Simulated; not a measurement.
# How the conductance of HfB2/SiC/NbC changes with thickness, part 2 of 6

How fast does the current through HfB2/SiC/NbC fall with each added layer? The lower electrode is HfB2 AlB2(0001), the upper one NbC rock salt(111); the barrier is SiC wurtzite(0001) (whole bilayers). In the first transport cell, after relaxation, the nearest pair of electrode and barrier is B–Si at 2.99 Å, along the normal, too long for a bond, at the lower face and C–C at 2.39 Å, along the normal, at the upper one. A gap without bonds adds to the barrier. All share a net of side 3.15 Å, which strains the lower electrode by +0.0 %, the upper one by -1.0 % and the barrier by +1.9 %, against typed lattice constants near PBE's. The first steps treat the bulk electrodes alone.

PBE DFT, plane waves, PAW files (the session's first sound run).

So far: The starting structure; Layer spacing of the electrode, 3 atoms, electrode HfB2 AlB2(0001); The strained electrode, 6 atoms, electrode NbC rock salt(111).

**4. Relaxing the interfaces**

System of this step: HfB2/SiC/NbC. The cell holds 18 atoms: 2 Hf, 4 B, 6 C, 4 Si and 2 Nb. Cell: a = 3.150 Å, b = 3.150 Å, c = 35.476 Å, α = 90.0°, β = 90.0°, γ = 120.0°. Vacuum lies along c.

Tunnelling depends exponentially on distance, so the interfaces are relaxed first. A short slab in vacuum serves: only the barrier and the layers next to it are taken over, and later cells can add or drop layers in the barrier's middle. The dipole correction removes the field that unlike faces would set up across the vacuum.

The input, input.yaml:

```yaml
crystal:
  lattice:
    - [3.15, 0.0, 0.0]
    - [-1.575, 2.7279800219, 0.0]
    - [0.0, 0.0, 35.4762967131]
  atoms:
    - { symbol: Hf, position: [0.0, 0.0, 0.2255026804] }
    - { symbol: B, position: [0.33333333, 0.66666667, 0.2746904526] }
    - { symbol: B, position: [0.66666667, 0.33333333, 0.2746904526] }
    - { symbol: Hf, position: [0.0, 0.0, 0.3238782247] }
    - { symbol: B, position: [0.33333333, 0.66666667, 0.3730659969] }
    - { symbol: B, position: [0.66666667, 0.33333333, 0.3730659969] }
    - { symbol: C, position: [0.0, 0.0, 0.4040726155] }
    - { symbol: Si, position: [0.33333333, 0.66666667, 0.4214119041] }
    - { symbol: C, position: [0.33333333, 0.66666667, 0.4745575285] }
    - { symbol: Si, position: [0.0, 0.0, 0.4918968171] }
    - { symbol: C, position: [0.0, 0.0, 0.5450424416] }
    - { symbol: Si, position: [0.33333333, 0.66666667, 0.5623817302] }
    - { symbol: C, position: [0.33333333, 0.66666667, 0.6155273546] }
    - { symbol: Si, position: [0.0, 0.0, 0.6328666432] }
    - { symbol: C, position: [0.33333333, 0.66666667, 0.6638732618] }
    - { symbol: Nb, position: [0.66666667, 0.33333333, 0.7007479477] }
    - { symbol: C, position: [0.0, 0.0, 0.7376226337] }
    - { symbol: Nb, position: [0.33333333, 0.66666667, 0.7744973196] }
kpoints:
  mp_grid: { grid: [8, 8, 1] }
scf:
  occupations: { method: fermi_dirac, width: 0.1 }
  max_iter: 150
hamiltonian:
  xc: pbe
efield:
  axis: 3
  dipole_correction: true
relax:
  f_tol: 0.04
  max_steps: 60
output:
  forces: true
```

Command:

```bash
> dft run input.yaml --threads 4 --pin off --max-ram 10240MiB --backend cpu --events-out ev --progress --plain --runs-dir out
```

Numbers of over 12 decimals in the logs are rounded to 6 here.

The program printed:

```text
[...]
Crystal: 18 atoms, lattice volume = 304.853 Å³
Basis set: ecut = 420 eV, 5903 PW (Γ), exchange–correlation on 48×48×480 points (8 copies of the dense FFT grid, shifted against one another)
Bands: 83, of which v1, the nominal top of the filled ones, is band 65 counted from 1 (64 counted from 0)
Symmetry: 6 space group operations
[...]
k-points: 10 of 64 (time reversal used)
[...]
SCF iter   1: F=—  HF=-45213.924284 eV  |F-HF|=—  |Δ(HF+E_count)|=         —  Δρ=1.67e-2  dr2=7.02e1  ethr=1.77e-3  p=0.066 e·Å  D=3.92e-2 V/Å  ΔV_dip=-1.39 eV  dr2_dipole=9.84e1  V_vac-E_F(+/−)=4.15/5.55 eV  ⟨swp⟩=8.1  Hψ=4434  notcnv=0  defer=5
efield: sawtooth ramp at fractional position 0.9500 (placed from the atoms, in the widest stretch of the axis that holds none; the zero of the levels goes with the place), width 0.1000; the density the first Hamiltonian is built on has a dipole p = 0.066 e·Å; the dipole correction subtracts the counter field D = 3.92e-2 V/Å, which shifts the + side's vacuum level by -1.39 eV against the − side's; the planar-averaged density in the ramp window peaks in size at 1.1e-4 e/Å³
[...]
SCF iter   2: F=—  HF=-45213.546661 eV  |F-HF|=—  |Δ(HF+E_count)|=   3.78e-1  Δρ=1.29e-2  dr2=2.77e1  ethr=1.77e-3  p=-0.045 e·Å  D=-2.70e-2 V/Å  ΔV_dip=0.96 eV  dr2_dipole=2.76e1  V_vac-E_F(+/−)=5.70/4.74 eV  ⟨swp⟩=2.9  Hψ=1177  notcnv=0  defer=17
[...]
SCF iter   8: F=-45213.301623 eV  HF=-45213.301660 eV  |F-HF|=3.67e-5  |Δ(HF+E_count)|=   6.40e-6  Δρ=2.14e-5  dr2=2.38e-5  ethr=3.08e-8  p=-0.009 e·Å  D=-5.30e-3 V/Å  ΔV_dip=0.19 eV  dr2_dipole=1.50e-5  V_vac-E_F(+/−)=4.78/4.59 eV  ⟨swp⟩=5.1  Hψ=3027  notcnv=0
WARN: efield: at this solve's end the planar-averaged density reaches 1.09e-5 e/Å³ inside the ramp window [0.9218, 0.0782] (bound 1e-5 e/Å³); the window's nearer edge stands 5.23 Å from this solve's nearest atom along the axis. Its work functions, free energy, forces, stress, dipole, levels and responses can be off, and this figure does not tell by how much. A short vacuum, a low `basis.ecutwfc` or `basis.ecutrho_ratio` and negative occupations (`scf.occupations.method`) can put density there. See the manual's quickstart, § The vacuum guard
SCF 1 converged in 8 iterations: F = -45213.301623 eV  dr2 = 2.38e-5
[...]
relax step   1: F+E_penalty+E_count = -45213.30162318 eV  Δ(F+E_penalty+E_count) = +0.000e0 eV  max|allowed force component| = 8.226e0 eV/Å  Δτ_max = 0.0000 Å  (8 SCF iters, dr2 threshold 4.00e-5 eV, accepted)
[...]
SCF iter   1: F=—  HF=-45215.001901 eV  |F-HF|=—  |Δ(HF+E_count)|=         —  Δρ=1.50e-2  dr2=2.25e0  ethr=1.75e-3  p=-0.009 e·Å  D=-5.30e-3 V/Å  ΔV_dip=0.19 eV  dr2_dipole=1.03e-1  V_vac-E_F(+/−)=4.84/4.65 eV  ⟨swp⟩=1.3  Hψ=3304  notcnv=0  defer=12
efield: sawtooth ramp at fractional position 0.9500 (handed on by an earlier solve), width 0.1000; the density the first Hamiltonian is built on has a dipole p = -0.009 e·Å; the dipole correction subtracts the counter field D = -5.30e-3 V/Å, which shifts the + side's vacuum level by +0.19 eV against the − side's; the planar-averaged density in the ramp window peaks in size at 1.0e-5 e/Å³
[...]
SCF iter   2: F=—  HF=-45214.862116 eV  |F-HF|=—  |Δ(HF+E_count)|=   1.40e-1  Δρ=9.11e-3  dr2=7.42e-1  ethr=1.73e-3  p=-0.000 e·Å  D=-2.12e-4 V/Å  ΔV_dip=0.01 eV  dr2_dipole=7.91e-2  V_vac-E_F(+/−)=4.61/4.60 eV  ⟨swp⟩=3.6  Hψ=1519  notcnv=0  defer=13
[...]
SCF iter   7: F=-45214.726158 eV  HF=-45214.726202 eV  |F-HF|=4.44e-5  |Δ(HF+E_count)|=   1.84e-5  Δρ=5.15e-5  dr2=3.96e-5  ethr=7.69e-8  p=0.004 e·Å  D=2.16e-3 V/Å  ΔV_dip=-0.08 eV  dr2_dipole=1.82e-5  V_vac-E_F(+/−)=4.56/4.64 eV  ⟨swp⟩=3.5  Hψ=3457  notcnv=0
SCF 2 converged in 7 iterations: F = -45214.726158 eV  dr2 = 3.96e-5
relax step   2: F+E_penalty+E_count = -45214.72615764 eV  Δ(F+E_penalty+E_count) = -1.425e0 eV  max|allowed force component| = 4.769e0 eV/Å  Δτ_max = 0.1982 Å  (7 SCF iters, dr2 threshold 1.00e-4 eV, accepted)
SCF iter   1: F=—  HF=-45217.046997 eV  |F-HF|=—  |Δ(HF+E_count)|=         —  Δρ=1.78e-2  dr2=6.15e0  ethr=3.10e-3  p=0.004 e·Å  D=2.16e-3 V/Å  ΔV_dip=-0.08 eV  dr2_dipole=4.65e0  V_vac-E_F(+/−)=4.73/4.81 eV  ⟨swp⟩=4.9  Hψ=2572  notcnv=0  defer=15
[...]
SCF iter   8: F=-45216.534185 eV  HF=-45216.534203 eV  |F-HF|=1.80e-5  |Δ(HF+E_count)|=   3.32e-6  Δρ=3.71e-5  dr2=1.89e-5  ethr=7.69e-8  p=0.007 e·Å  D=4.39e-3 V/Å  ΔV_dip=-0.16 eV  dr2_dipole=8.18e-7  V_vac-E_F(+/−)=4.54/4.69 eV  ⟨swp⟩=3.8  Hψ=3331  notcnv=0
[...]
SCF 3 converged in 8 iterations: F = -45216.534185 eV  dr2 = 1.89e-5
relax step   3: F+E_penalty+E_count = -45216.53418453 eV  Δ(F+E_penalty+E_count) = -1.808e0 eV  max|allowed force component| = 2.934e0 eV/Å  Δτ_max = 0.1931 Å  (8 SCF iters, dr2 threshold 1.00e-4 eV, accepted)
[... from here on, the SCF cycles and remarks between the steps are left out ...]
relax step   4: F+E_penalty+E_count = -45217.48953512 eV  Δ(F+E_penalty+E_count) = -9.554e-1 eV  max|allowed force component| = 1.352e0 eV/Å  Δτ_max = 0.1949 Å  (7 SCF iters, dr2 threshold 1.00e-4 eV, accepted)
relax step   5: F+E_penalty+E_count = -45218.07550167 eV  Δ(F+E_penalty+E_count) = -5.860e-1 eV  max|allowed force component| = 6.771e-1 eV/Å  Δτ_max = 0.1948 Å  (7 SCF iters, dr2 threshold 1.00e-4 eV, accepted)
relax step   6: F+E_penalty+E_count = -45218.38574870 eV  Δ(F+E_penalty+E_count) = -3.102e-1 eV  max|allowed force component| = 3.944e-1 eV/Å  Δτ_max = 0.2000 Å  (8 SCF iters, dr2 threshold 9.73e-5 eV, accepted)
relax step   7: F+E_penalty+E_count = -45218.56945767 eV  Δ(F+E_penalty+E_count) = -1.837e-1 eV  max|allowed force component| = 2.619e-1 eV/Å  Δτ_max = 0.2000 Å  (8 SCF iters, dr2 threshold 3.90e-5 eV, accepted)
relax step   8: F+E_penalty+E_count = -45218.63605272 eV  Δ(F+E_penalty+E_count) = -6.660e-2 eV  max|allowed force component| = 4.491e-1 eV/Å  Δτ_max = 0.2000 Å  (8 SCF iters, dr2 threshold 2.33e-5 eV, accepted)
relax step   9: F+E_penalty+E_count = -45218.73417381 eV  Δ(F+E_penalty+E_count) = -9.812e-2 eV  max|allowed force component| = 6.585e-1 eV/Å  Δτ_max = 0.2000 Å  (8 SCF iters, dr2 threshold 8.89e-5 eV, accepted)
relax step  10: F+E_penalty+E_count = -45218.79598118 eV  Δ(F+E_penalty+E_count) = -6.181e-2 eV  max|allowed force component| = 9.846e-1 eV/Å  Δτ_max = 0.1949 Å  (8 SCF iters, dr2 threshold 1.00e-4 eV, accepted)
relax step  11: F+E_penalty+E_count = -45218.89919552 eV  Δ(F+E_penalty+E_count) = -1.032e-1 eV  max|allowed force component| = 8.265e-1 eV/Å  Δτ_max = 0.1258 Å  (7 SCF iters, dr2 threshold 1.00e-4 eV, accepted)
relax step  12: F+E_penalty+E_count = -45218.92545310 eV  Δ(F+E_penalty+E_count) = -2.626e-2 eV  max|allowed force component| = 7.317e-1 eV/Å  Δτ_max = 0.0677 Å  (7 SCF iters, dr2 threshold 1.00e-4 eV, accepted)
relax step  13: F+E_penalty+E_count = -45218.94464168 eV  Δ(F+E_penalty+E_count) = -1.919e-2 eV  max|allowed force component| = 1.241e-1 eV/Å  Δτ_max = 0.0428 Å  (6 SCF iters, dr2 threshold 1.00e-4 eV, accepted)
relax step  14: F+E_penalty+E_count = -45218.94603189 eV  Δ(F+E_penalty+E_count) = -1.390e-3 eV  max|allowed force component| = 6.793e-2 eV/Å  Δτ_max = 0.0185 Å  (9 SCF iters, accepted)
SCF iter   1: F=—  HF=-45218.947017 eV  |F-HF|=—  |Δ(HF+E_count)|=         —  Δρ=5.24e-4  dr2=6.94e-3  ethr=3.21e-5  p=0.004 e·Å  D=2.58e-3 V/Å  ΔV_dip=-0.09 eV  dr2_dipole=4.34e-4  V_vac-E_F(+/−)=4.53/4.62 eV  ⟨swp⟩=2.0  Hψ=1150  notcnv=0  defer=33
[...]
SCF iter   8: F=-45218.946625 eV  HF=-45218.946625 eV  |F-HF|=1.14e-8  |Δ(HF+E_count)|=   5.86e-9  Δρ=1.26e-6  dr2=1.29e-8  ethr=7.69e-11  p=0.004 e·Å  D=2.62e-3 V/Å  ΔV_dip=-0.09 eV  dr2_dipole=7.31e-11  V_vac-E_F(+/−)=4.53/4.62 eV  ⟨swp⟩=4.0  Hψ=2434  notcnv=0
[...]
SCF 15 converged in 8 iterations: F = -45218.946625 eV  dr2 = 1.29e-8
relax step  15: F+E_penalty+E_count = -45218.94662467 eV  Δ(F+E_penalty+E_count) = -5.928e-4 eV  max|allowed force component| = 1.175e-2 eV/Å  Δτ_max = 0.0059 Å  (8 SCF iters, accepted)
SCF converged after 8 iterations
Free energy (F): -45218.946625 eV
[...]
Internal energy: -45218.652772 eV  (E = F + TS)
E sigma→0 (E₀):  -45218.799699 eV
Entropy (-TS):   -0.293852 eV (-16.325 meV/atom)
Fermi energy:    7.668277 eV
Dipole field:    D = 0.002631 V/Å  (p = 0.004433 e·Å, saw-weighted, corrected)
Work function:   Φ+ = 4.5274 eV (in doubt: plateau slope 1.3e-2 eV/Å)   Φ− = 4.6218 eV
Levels:          The Fermi level and band energies are counted from a zero that moves with the ramp; work functions are not
Vacuum region:   at the solve's end the planar-averaged density reaches 1.12e-4 e/Å³ inside the ramp window [0.9159, 0.0723] (bound 1e-5 e/Å³)
[...]
--- Forces (eV/Å), atoms counted from 1 ---
  atom   1  Hf     0.00000000     0.00000000    -0.00124668
  atom   2  B     -0.00000000     0.00000000     0.00017585
  atom   3  B      0.00000000    -0.00000000    -0.00034498
  atom   4  Hf    -0.00000000     0.00000000     0.00062615
  atom   5  B     -0.00000000     0.00000000    -0.01175776
  atom   6  B      0.00000000    -0.00000000     0.00345771
  atom   7  C     -0.00000000     0.00000000    -0.00206850
  atom   8  Si     0.00000000    -0.00000000     0.00881232
  atom   9  C      0.00000000    -0.00000000    -0.00069383
  atom  10  Si    -0.00000000     0.00000000    -0.00437102
  atom  11  C     -0.00000000     0.00000000     0.00804327
  atom  12  Si     0.00000000    -0.00000000    -0.00049592
  atom  13  C      0.00000000    -0.00000000    -0.00309893
  atom  14  Si    -0.00000000     0.00000000    -0.00059784
  atom  15  C      0.00000000    -0.00000000     0.00094334
  atom  16  Nb     0.00000000    -0.00000000     0.00379378
  atom  17  C     -0.00000000     0.00000000    -0.00385640
  atom  18  Nb     0.00000000    -0.00000000     0.00262542
  max |Σ_I F_I| component: 5.40e-5 eV/Å
--- Relaxed structure (15 steps of the walk, 15 accepted, 0 SCFs on fresh bases) ---
  F+E_penalty+E_count = -45218.94662467 eV   max|allowed force component| = 1.175e-2 eV/Å
  atoms:
    - { symbol: Hf, position: [-2.0559685794389345e-18, 2.0559685794387265e-18, 0.198619] }
    - { symbol: B, position: [0.333333, 0.666667, 0.246175] }
    - { symbol: B, position: [0.666667, 0.333333, 0.246176] }
[...]
- { symbol: B, position: [0.333333, 0.666667, 0.342539] }
    - { symbol: B, position: [0.666667, 0.333333, 0.342530] }
    - { symbol: C, position: [-2.055968579438935e-18, 2.0559685794387543e-18, 0.417142] }
    - { symbol: Si, position: [0.333333, 0.666667, 0.426901] }
    - { symbol: C, position: [0.333333, 0.666667, 0.483296] }
    - { symbol: Si, position: [-2.055968579438975e-18, 2.0559685794386695e-18, 0.499067] }
    - { symbol: C, position: [-2.0559685794389357e-18, 2.055968579438664e-18, 0.553715] }
    - { symbol: Si, position: [0.333333, 0.666667, 0.570184] }
    - { symbol: C, position: [0.333333, 0.666667, 0.624866] }
    - { symbol: Si, position: [-2.055968579439214e-18, 2.0559685794383286e-18, 0.644855] }
    - { symbol: C, position: [0.333333, 0.666667, 0.692258] }
    - { symbol: Nb, position: [0.666667, 0.333333, 0.724691] }
    - { symbol: C, position: [-2.0559685794338863e-18, 2.0559685794486085e-18, 0.764639] }
    - { symbol: Nb, position: [0.333333, 0.666667, 0.795712] }
```

It took 4.7 min on 4 threads of Intel Xeon at 2.50GHz (Skylake/Cascade Lake), shared host; peak memory 0.99 GiB; 9.4 min of CPU time.

Step by step:

```csv
step,energy less that of the first step (eV),largest force component (eV/Å)
1,0.0000,8.2255
2,-1.4245,4.7692
3,-3.2326,2.9343
4,-4.1879,1.3520
5,-4.7739,0.6771
6,-5.0841,0.3944
7,-5.2678,0.2619
8,-5.3344,0.4491
9,-5.4326,0.6585
10,-5.4944,0.9846
11,-5.5976,0.8265
12,-5.6238,0.7317
13,-5.6430,0.1241
14,-5.6444,0.0679
15,-5.6450,0.0118
```

Forces are held to the 6 operations that the run works with; a distortion that breaks them can't arise in this run.

The atoms that moved most (Å):

```csv
atom,dx,dy,dz,length
B6,0.000,0.000,-1.083,1.083
B5,0.000,0.000,-1.083,1.083
B2,0.000,0.000,-1.012,1.012
B3,0.000,0.000,-1.012,1.012
C15,0.000,0.000,1.007,1.007
Hf4,0.000,0.000,-0.988,0.988
C17,0.000,0.000,0.958,0.958
Hf1,0.000,0.000,-0.954,0.954
```

Numbers from this step:

```yaml
free_energy: -45218.9466 eV
fermi_energy: 7.668 eV
```

The largest force component on a free atom ends at 0.012 eV/Å. At one or more of this run's solves the program warned of density in the dipole ramp over its bound, where dipole, forces and levels can be off.

(Continued in part 3 of 6.)

[Logs are printed without paths, hosts, clocks, repeated set-up lines and the standing remarks that a program may print on its own settings, such as how far it seeks lower states.]

[Hosts, paths, dates, database ids (printed as entryN), source tags and the programs' standing remarks are cut or masked in the printed files.]
